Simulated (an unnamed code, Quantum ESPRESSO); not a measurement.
# Ca(100), 5 layers, one monolayer of In on top sites: vacuum level and surface dipole, part 3 of 9

Wanted: work functions and the surface dipole of Ca(100), 5 layers, one monolayer of In on top sites at several levels, with their cost.

Quantum ESPRESSO 7.5; plane-wave DFT, PBE, GBRV ultrasoft pseudopotentials; geometry and cross-check by the unnamed code with PAW datasets.

So far. Step 3 (Self-consistent run): The run needed 105 iterations to bring the estimated error under 1e-07 Ry; the largest force on any atom, held or free, is 0.13 eV/Å. Step 4 (Electrostatic potential): The vacuum is flat to 1.6 meV/Å, so its level is well defined. Inside the slab the curve depends on the local part of the pseudopotentials; only the vacuum level has a meaning of its own.

## 5. Planar and running averages

average.x takes the planar mean and smooths it over a window of one repeat.

File avg.in:

```
1
pot.dat
1.0
432
3
5.2723358877
```

The run is started by

```console
> OMP_NUM_THREADS=1 average.x < avg.in > avg.out
```

The program printed:

```text
[banner, memory and clock lines left out]
Program AVERAGE v.7.5 starts

          URL

     Reading header from file  pot.dat
     Reading data from file  pot.dat
     Output written to file avg.dat

[...]
```

This step gave:

```
average.x's running mean inside the slab, on the run's own zero                  : -1.892 eV
mean potential by an exact Fourier window inside the slab, on the run's own zero : -1.892 eV
```

The potential energy (planar mean) oscillates, so the rows of the table below give means over windows of 1 Å about each position, cut where the curve ends. Its maxima inside the range that stand out by 2 % of the span (Å: eV): 9.7: 0.800, 12.5: 0.735, 15.2: 0.584, 17.9: 0.687, 21.1: 2.55, 29.2: 3.66. Its minima: 8.3: -9.60, 11.1: -9.25, 13.9: -9.25, 16.6: -9.24, 19.3: -9.57, 22.7: -8.40.

Electrostatic potential energy of an electron, with the sawtooth; zero at the Fermi level; window 2.7900 Å. The potential energy by z; means over each step:

```
z (Å)  planar mean (eV)  running mean (eV)
    0              2.84               3.03
    1              2.77               2.84
    2              2.77               2.77
    3              2.77               2.77
    4              2.76               2.75
    5              2.71               2.62
    6              2.37               1.91
    7             0.595              -1.02
    8             -6.76              -3.37
    9             -2.96              -3.38
   10            -0.206              -3.15
   11             -7.35              -3.29
   12             -1.22              -3.18
   13             -1.41              -3.19
   14             -7.28              -3.34
   15            -0.267              -3.33
   16             -3.67              -3.34
   17             -5.63              -3.31
   18             0.222              -3.33
   19             -6.16              -3.41
   20             -3.36              -2.62
   21              2.17             -0.935
   22             -2.79              -2.23
   23             -5.76              -2.48
   24              2.12              0.191
   25              3.50               3.09
   26              3.64               3.60
   27              3.66               3.65
   28              3.66               3.65
   29              3.64               3.48
   30              3.26               3.24
```

Where the running mean is not flat inside, average.x's window, rounded to the grid, doesn't match the spacings there.

## 6. Valence density

plot_num = 0 writes the valence density.

File rho.in:

```
&inputpp
  prefix = 'scf'
  outdir = './out'
  filplot = 'rho.dat'
  plot_num = 0
/
```

The run is started by

```console
> OMP_NUM_THREADS=1 mpirun -n 4 pp.x -in rho.in > rho.out
```

The program printed:

```text
[banner, memory and clock lines left out]
Program POST-PROC v.7.5 starts

          URL

     ./out/scf.save/

     IMPORTANT: XC functional enforced from input :
     Exchange-correlation= PBE
                           (   1   4   3   4   0   0   0)
     Any further DFT definition will be discarded
     Please, verify this is what you really want

     negative rho (up, down):  4.319E-05 0.000E+00

     Adding external electric field

     Computed dipole along edir(3) :
        Dipole               -0.1441 Ry au,         -0.3663 Debye
        Dipole field         -0.0006 Ry au,

        Potential amp.        0.0625 Ry
        Total length         54.7144 bohr

     Calling punch_plot, plot_num =   0
     Writing data to file  rho.dat
     Message from routine chdens:
     namelist plot not found or invalid, exiting
```

Numbers from this step:

* electrons by integration: 63.00 e

The valence density, planar mean oscillates, so the rows of the table below give means over windows of 2.79 Å about each position, cut where the curve ends. Its maxima inside the range that stand out by 2 % of the span (Å: e/Å³): 8.3: 0.509, 11.1: 0.509, 13.9: 0.510, 16.6: 0.509, 19.3: 0.504, 22.7: 0.743. Its minima: 9.7: 0.0555, 12.5: 0.0535, 15.3: 0.0559, 18.0: 0.0578, 20.8: 0.0379.

Mean over planes. Valence density, planar mean against z; means over each step:

```
z (Å)  valence density, planar mean (e/Å³)
 1.40                               2.7e-6
 4.19                               6.0e-4
 6.98                                0.127
 9.77                                0.231
12.56                                0.230
15.35                                0.240
18.14                                0.239
20.93                                0.154
23.72                                0.229
26.51                               4.5e-4
29.30                               1.5e-6
```

Valence density in the ca plane at fractional y = 0.000, with atoms of Ca and In within 0.2 Å of it. It is the smooth field of the valence electrons, not physical close to the nuclei.

Values in units of 1e0 e/Å³, 6 rows by 16 columns, each cell a mean:
```
1.8 2.5 0.1 0.0 0.1 0.4 3.3 0.8 0.2 3.6 2.4 0.1 0.0 0.0 0.0 0.0
0.2 0.2 0.1 0.1 0.1 0.1 0.3 0.1 0.1 0.3 0.2 0.0 0.0 0.0 0.0 0.0
0.1 0.1 0.1 0.0 0.1 0.1 0.0 0.0 0.0 0.1 0.1 0.0 0.0 0.0 0.0 0.0
0.1 0.1 0.1 0.1 0.1 0.1 0.1 0.0 0.0 0.1 0.1 0.0 0.0 0.0 0.0 0.0
0.4 0.6 0.1 0.0 0.1 0.1 0.8 0.2 0.1 0.8 0.5 0.0 0.0 0.0 0.0 0.0
2.4 3.0 0.1 0.0 0.1 0.5 3.9 1.1 0.2 5.2 3.5 0.1 0.0 0.0 0.0 0.0
```
Columns run along c (16.0 Å, from fractional 0.43 to 0.96 of the cell), rows up along a (3.9 Å). Atoms in or near the plane, at fractional coordinates: Ca at (0.46, 0.00), Ca at (0.64, 0.00), In at (0.75, 0.00).

The density integrates to 63.000 electrons, as the 63 of the input ask.

## 7. Projected density of states

projwfc.x splits the states by atom and orbital; the spilling says how much the atomic basis misses.

File pdos.in:

```
&projwfc
  prefix = 'scf'
  outdir = './out'
  filpdos = 'pdos'
  Emin = -6.67
  Emax = 5.33
  DeltaE = 0.1
  ngauss = 0
  degauss = 0.01
/
```

The run is started by

```console
> OMP_NUM_THREADS=1 mpirun -n 4 projwfc.x -in pdos.in > pdos.out
```

The program printed:

```text
[banner, memory and clock lines left out]
Program PROJWFC v.7.5 starts

          URL

     ./out/scf.save/

     IMPORTANT: XC functional enforced from input :
     Exchange-correlation= PBE
                           (   1   4   3   4   0   0   0)
     Any further DFT definition will be discarded
     Please, verify this is what you really want

     negative rho (up, down):  4.319E-05 0.000E+00

     Adding external electric field

     Computed dipole along edir(3) :
        Dipole               -0.1441 Ry au,         -0.3663 Debye
        Dipole field         -0.0006 Ry au,

        Potential amp.        0.0625 Ry
        Total length         54.7144 bohr

     Gaussian broadening (read from input): ngauss,degauss=   0    0.010000

     Calling projwave ....
     one sub-group per band group will be used

     linear algebra parallelized on   4 procs

  Problem Sizes
  natomwfc =           59
  nx       =           30
  nbnd     =           38
  nkstot   =           34
  npwx     =         3471
  nkb      =          108

     Atomic states used for projection
     (read from pseudopotential files):

     state #   1: atom   1 (Ca ), wfc  1 (l=0 m= 1)
     state #   2: atom   1 (Ca ), wfc  2 (l=1 m= 1)
     state #   3: atom   1 (Ca ), wfc  2 (l=1 m= 2)
     state #   4: atom   1 (Ca ), wfc  2 (l=1 m= 3)
     state #   5: atom   1 (Ca ), wfc  3 (l=0 m= 1)
     state #   6: atom   1 (Ca ), wfc  4 (l=2 m= 1)
     state #   7: atom   1 (Ca ), wfc  4 (l=2 m= 2)
     state #   8: atom   1 (Ca ), wfc  4 (l=2 m= 3)
     state #   9: atom   1 (Ca ), wfc  4 (l=2 m= 4)
     state #  10: atom   1 (Ca ), wfc  4 (l=2 m= 5)
     state #  11: atom   2 (Ca ), wfc  1 (l=0 m= 1)
     state #  12: atom   2 (Ca ), wfc  2 (l=1 m= 1)
     state #  13: atom   2 (Ca ), wfc  2 (l=1 m= 2)
     state #  14: atom   2 (Ca ), wfc  2 (l=1 m= 3)
     state #  15: atom   2 (Ca ), wfc  3 (l=0 m= 1)
     state #  16: atom   2 (Ca ), wfc  4 (l=2 m= 1)
     state #  17: atom   2 (Ca ), wfc  4 (l=2 m= 2)
     state #  18: atom   2 (Ca ), wfc  4 (l=2 m= 3)
     state #  19: atom   2 (Ca ), wfc  4 (l=2 m= 4)
     state #  20: atom   2 (Ca ), wfc  4 (l=2 m= 5)
     state #  21: atom   3 (Ca ), wfc  1 (l=0 m= 1)
     state #  22: atom   3 (Ca ), wfc  2 (l=1 m= 1)
     state #  23: atom   3 (Ca ), wfc  2 (l=1 m= 2)
     state #  24: atom   3 (Ca ), wfc  2 (l=1 m= 3)
     state #  25: atom   3 (Ca ), wfc  3 (l=0 m= 1)
     state #  26: atom   3 (Ca ), wfc  4 (l=2 m= 1)
     state #  27: atom   3 (Ca ), wfc  4 (l=2 m= 2)
     state #  28: atom   3 (Ca ), wfc  4 (l=2 m= 3)
     state #  29: atom   3 (Ca ), wfc  4 (l=2 m= 4)
     state #  30: atom   3 (Ca ), wfc  4 (l=2 m= 5)
     state #  31: atom   4 (Ca ), wfc  1 (l=0 m= 1)
     state #  32: atom   4 (Ca ), wfc  2 (l=1 m= 1)
     state #  33: atom   4 (Ca ), wfc  2 (l=1 m= 2)
     state #  34: atom   4 (Ca ), wfc  2 (l=1 m= 3)
     state #  35: atom   4 (Ca ), wfc  3 (l=0 m= 1)
     state #  36: atom   4 (Ca ), wfc  4 (l=2 m= 1)
     state #  37: atom   4 (Ca ), wfc  4 (l=2 m= 2)
     state #  38: atom   4 (Ca ), wfc  4 (l=2 m= 3)
     state #  39: atom   4 (Ca ), wfc  4 (l=2 m= 4)
     state #  40: atom   4 (Ca ), wfc  4 (l=2 m= 5)
     state #  41: atom   5 (Ca ), wfc  1 (l=0 m= 1)
     state #  42: atom   5 (Ca ), wfc  2 (l=1 m= 1)
     state #  43: atom   5 (Ca ), wfc  2 (l=1 m= 2)
     state #  44: atom   5 (Ca ), wfc  2 (l=1 m= 3)
     state #  45: atom   5 (Ca ), wfc  3 (l=0 m= 1)
     state #  46: atom   5 (Ca ), wfc  4 (l=2 m= 1)
     state #  47: atom   5 (Ca ), wfc  4 (l=2 m= 2)
     state #  48: atom   5 (Ca ), wfc  4 (l=2 m= 3)
     state #  49: atom   5 (Ca ), wfc  4 (l=2 m= 4)
     state #  50: atom   5 (Ca ), wfc  4 (l=2 m= 5)
     state #  51: atom   6 (In ), wfc  1 (l=2 m= 1)
     state #  52: atom   6 (In ), wfc  1 (l=2 m= 2)
     state #  53: atom   6 (In ), wfc  1 (l=2 m= 3)
     state #  54: atom   6 (In ), wfc  1 (l=2 m= 4)
     state #  55: atom   6 (In ), wfc  1 (l=2 m= 5)
     state #  56: atom   6 (In ), wfc  2 (l=0 m= 1)
     state #  57: atom   6 (In ), wfc  3 (l=1 m= 1)
     state #  58: atom   6 (In ), wfc  3 (l=1 m= 2)
     state #  59: atom   6 (In ), wfc  3 (l=1 m= 3)

[... projections of each state ...]
Lowdin Charges:

     Atom #   1: total charge =   9.7801, s =  3.1970,
     Atom #   1: total charge =   9.7801, p =  5.9919, pz=  1.9975, px=  1.9972, py=  1.9972,
     Atom #   1: total charge =   9.7801, d =  0.5912, dz2=  0.1091, dxz=  0.0763, dyz=  0.0763, dx2-y2=  0.1272, dxy=  0.2022,
     Atom #   2: total charge =   9.8832, s =  3.0816,
     Atom #   2: total charge =   9.8832, p =  5.9898, pz=  1.9967, px=  1.9966, py=  1.9966,
     Atom #   2: total charge =   9.8832, d =  0.8118, dz2=  0.2001, dxz=  0.1365, dyz=  0.1365, dx2-y2=  0.1355, dxy=  0.2032,
     Atom #   3: total charge =   9.8564, s =  3.0747,
     Atom #   3: total charge =   9.8564, p =  5.9895, pz=  1.9964, px=  1.9965, py=  1.9965,
     Atom #   3: total charge =   9.8564, d =  0.7922, dz2=  0.2003, dxz=  0.1281, dyz=  0.1281, dx2-y2=  0.1371, dxy=  0.1985,
     Atom #   4: total charge =   9.8767, s =  3.0651,
     Atom #   4: total charge =   9.8767, p =  5.9892, pz=  1.9964, px=  1.9964, py=  1.9964,
     Atom #   4: total charge =   9.8767, d =  0.8223, dz2=  0.1904, dxz=  0.1459, dyz=  0.1459, dx2-y2=  0.1390, dxy=  0.2012,
     Atom #   5: total charge =   9.7983, s =  3.0663,
     Atom #   5: total charge =   9.7983, p =  5.9889, pz=  1.9950, px=  1.9969, py=  1.9969,
     Atom #   5: total charge =   9.7983, d =  0.7431, dz2=  0.1864, dxz=  0.1409, dyz=  0.1409, dx2-y2=  0.1189, dxy=  0.1559,
     Atom #   6: total charge =  12.9957, s =  1.7793,
     Atom #   6: total charge =  12.9957, p =  1.2224, pz=  0.3658, px=  0.4283, py=  0.4283,
     Atom #   6: total charge =  12.9957, d =  9.9940, dz2=  1.9979, dxz=  1.9989, dyz=  1.9989, dx2-y2=  1.9987, dxy=  1.9995,
     Spilling Parameter:   0.0129
```

Read from the output:

```
spilling of the projection : 0.0129
```

Projected DOS an atom over height of the atomic layer and energy from the Fermi level. Columns are the atomic layers from the bottom up.

Ten even steps from '0' (0.00 states/eV) to '9' (2.18 states/eV), each cell a mean:
```
987766
433455
344435
333333
333221
221210
212220
112110
110100
111100
000001
000002
000004
000005
000003
000003
000000
000000
000000
000000
000000
000000
```
Columns: height of the atomic layer (Å) from 8.3 to 22.7 (not evenly spaced); rows upwards: energy from the Fermi level (eV) from -8.00 to 0.600.

The atomic orbitals miss 1.3 % of the occupied states; for empty states the projections can miss much more.

## 8. Self-consistent run, with startingpot = atomic

A first try, with the settings that serve most slabs.

File esm.try.in:

```
&control
  prefix = 'esm'
  outdir = './out'
  pseudo_dir = './pseudo'
  calculation = 'scf'
  tprnfor = .true.
/
&system
  ibrav = 0
  nat = 6
  ntyp = 2
  ecutwfc = 40
  ecutrho = 200
  occupations = 'smearing'
  smearing = 'mv'
  degauss = 0.02
  assume_isolated = 'esm'
  esm_bc = 'bc1'
/
&electrons
  conv_thr = 1e-07
  mixing_beta = 0.4
  electron_maxstep = 120
  mixing_mode = 'local-TF'
/
ATOMIC_SPECIES
  Ca  40.0780  ca_pbe_v1.uspp.F.UPF
  In  114.8180  in_pbe_v1.4.uspp.F.UPF
CELL_PARAMETERS angstrom
  3.94565583900000 0.00000000000000 0.00000000000000
  0.00000000000000 3.94565583900000 0.00000000000000
  0.00000000000000 0.00000000000000 30.16000000000000
ATOMIC_POSITIONS crystal
  Ca  0.000000000000 0.000000000000 -0.237984706696
  Ca  0.500000000000 0.500000000000 -0.145478075396
  Ca  0.000000000000 0.000000000000 -0.052971444096
  Ca  0.500000000000 0.500000000000 0.037659195176
  Ca  0.000000000000 0.000000000000 0.128602284317
  In  0.000000000000 0.000000000000 0.237984706696
K_POINTS automatic
  8 8 1 0 0 0
```

The run is started by

```console
> OMP_NUM_THREADS=1 mpirun -n 4 pw.x -nk 4 -in esm.try.in > esm.try.out
```

The program printed:

```text
[banner, memory and clock lines left out]
Program PWSCF v.7.5 starts

          URL

     Message from routine setup:
     using ibrav=0 with symmetry is DISCOURAGED, use correct ibrav instead

     G-vector sticks info

     bravais-lattice index     =            0
     lattice parameter (alat)  =       7.4562  a.u.
     unit-cell volume          =    3168.5921 (a.u.)^3
     number of atoms/cell      =            6
     number of atomic types    =            2
     number of electrons       =        63.00
     number of Kohn-Sham states=           38
     kinetic-energy cutoff     =      40.0000  Ry
     charge density cutoff     =     200.0000  Ry
     scf convergence threshold =      1.0E-07
     mixing beta               =       0.4000
     number of iterations used =            8  local-TF  mixing
     Exchange-correlation=  SLA  PW   PBX  PBC
                           (   1   4   3   4   0   0   0)

     Effective Screening Medium Method
     Boundary Conditions: Vacuum-Slab-Vacuum
     total charge in unit cell        =   0.0000
     grid points for fit at edges     =        4

     celldm(1)=   7.456209  celldm(2)=   0.000000  celldm(3)=   0.000000
     celldm(4)=   0.000000  celldm(5)=   0.000000  celldm(6)=   0.000000

     crystal axes: (cart. coord. in units of alat)
               a(1) = (   1.000000   0.000000   0.000000 )
               a(2) = (   0.000000   1.000000   0.000000 )
               a(3) = (   0.000000   0.000000   7.643850 )

     reciprocal axes: (cart. coord. in units 2 pi/alat)
               b(1) = (  1.000000  0.000000  0.000000 )
               b(2) = (  0.000000  1.000000  0.000000 )
               b(3) = (  0.000000  0.000000  0.130824 )

     PseudoPot. # 1 for Ca read from file:
     ./pseudo/ca_pbe_v1.uspp.F.UPF
     Pseudo is Ultrasoft + core correction, Zval = 10.0
     Generated by new atomic code, or converted to UPF format
     Using radial grid of  845 points,  6 beta functions with:
                l(1) =   0
                l(2) =   0
                l(3) =   1
                l(4) =   1
                l(5) =   2
                l(6) =   2
     Q(r) pseudized with  8 coefficients,  rinner =    1.500   1.500   1.500
                                                       1.500   1.500

     PseudoPot. # 2 for In read from file:
     ./pseudo/in_pbe_v1.4.uspp.F.UPF
     Pseudo is Ultrasoft + core correction, Zval = 13.0
     Generated by new atomic code, or converted to UPF format
     Using radial grid of  889 points,  6 beta functions with:
                l(1) =   0
                l(2) =   0
                l(3) =   1
                l(4) =   1
                l(5) =   2
                l(6) =   2
     Q(r) pseudized with  6 coefficients,  rinner =    1.400   1.400   1.400
                                                       1.400   1.400

[...]
Davidson diagonalization with overlap
     ethr =  1.00E-02,  avg # of iterations =  2.3

     negative rho (up, down):  1.625E-01 0.000E+00

     total energy              =    -534.90746752 Ry
     estimated scf accuracy    <     829.85736740 Ry

     iteration #113     ecut=    40.00 Ry     beta= 0.40
     Davidson diagonalization with overlap
     ethr =  1.00E-02,  avg # of iterations =  1.0

     negative rho (up, down):  2.334E-03 0.000E+00

     total energy              =    -515.34425935 Ry
     estimated scf accuracy    <     643.81367027 Ry

     iteration #114     ecut=    40.00 Ry     beta= 0.40
     Davidson diagonalization with overlap
     ethr =  1.00E-02,  avg # of iterations =  1.4

     negative rho (up, down):  3.624E-02 0.000E+00

     total energy              =    -537.28094164 Ry
     estimated scf accuracy    <     635.03752469 Ry

     iteration #115     ecut=    40.00 Ry     beta= 0.40
     Davidson diagonalization with overlap
     ethr =  1.00E-02,  avg # of iterations =  1.0

     negative rho (up, down):  7.270E-03 0.000E+00

     total energy              =    -522.43268396 Ry
     estimated scf accuracy    <     687.17504423 Ry

     iteration #116     ecut=    40.00 Ry     beta= 0.40
     Davidson diagonalization with overlap
     ethr =  1.00E-02,  avg # of iterations =  2.0

     negative rho (up, down):  7.649E-03 0.000E+00

     total energy              =    -493.91403124 Ry
     estimated scf accuracy    <     610.33304518 Ry

     iteration #117     ecut=    40.00 Ry     beta= 0.40
     Davidson diagonalization with overlap
     c_bands:  2 eigenvalues not converged
     ethr =  1.00E-02,  avg # of iterations = 12.7

     negative rho (up, down):  1.431E+00 0.000E+00

     total energy              =    -544.77886569 Ry
     estimated scf accuracy    <     427.18035554 Ry

     iteration #118     ecut=    40.00 Ry     beta= 0.40
     Davidson diagonalization with overlap
     c_bands:  4 eigenvalues not converged
     ethr =  1.00E-02,  avg # of iterations =  9.9

     negative rho (up, down):  1.944E+00 0.000E+00

     total energy              =    -558.00900334 Ry
     estimated scf accuracy    <     763.39533319 Ry

     iteration #119     ecut=    40.00 Ry     beta= 0.40
     Davidson diagonalization with overlap
     ethr =  1.00E-02,  avg # of iterations =  1.5

     negative rho (up, down):  1.699E+00 0.000E+00

     total energy              =    -542.21026688 Ry
     estimated scf accuracy    <     751.50748080 Ry

     iteration #120     ecut=    40.00 Ry     beta= 0.40
     Davidson diagonalization with overlap
     ethr =  1.00E-02,  avg # of iterations =  9.2

     negative rho (up, down):  1.109E+00 0.000E+00

     total energy              =    -478.83033668 Ry
     estimated scf accuracy    <     697.50786684 Ry

     End of self-consistent calculation

     convergence NOT achieved after 120 iterations: stopping

     XML data file, charge density

Note: The following floating-point exceptions are signalling: IEEE_DIVIDE_BY_ZERO IEEE_OVERFLOW_FLAG IEEE_UNDERFLOW_FLAG
Note: The following floating-point exceptions are signalling: IEEE_DIVIDE_BY_ZERO IEEE_OVERFLOW_FLAG IEEE_UNDERFLOW_FLAG
Note: The following floating-point exceptions are signalling: IEEE_DIVIDE_BY_ZERO IEEE_OVERFLOW_FLAG IEEE_UNDERFLOW_FLAG
Note: The following floating-point exceptions are signalling: IEEE_DIVIDE_BY_ZERO IEEE_OVERFLOW_FLAG IEEE_UNDERFLOW_FLAG
```

The run ended without convergence. The estimated SCF accuracy went from 3.45e+03 Ry in the first cycle kept to 45.8 Ry at best and 698 Ry in the last.

From atomic densities this run did not converge under open boundaries; a start from the density of a periodic run is one way round.

(Continued in part 4 of 9.)

[Logs are printed without paths, hosts, clocks, repeated set-up lines and the standing remarks that a program may print on its own settings, such as how far it seeks lower states.]

[Hosts, paths, dates, database ids (printed as entryN), source tags and the programs' standing remarks are cut or masked in the printed files.]

[Maps of the electrostatic potential energy from the unnamed code leave out the sawtooth potential of an applied field or a dipole correction, so their vacuum need not be flat; planar profiles and work functions include it.]
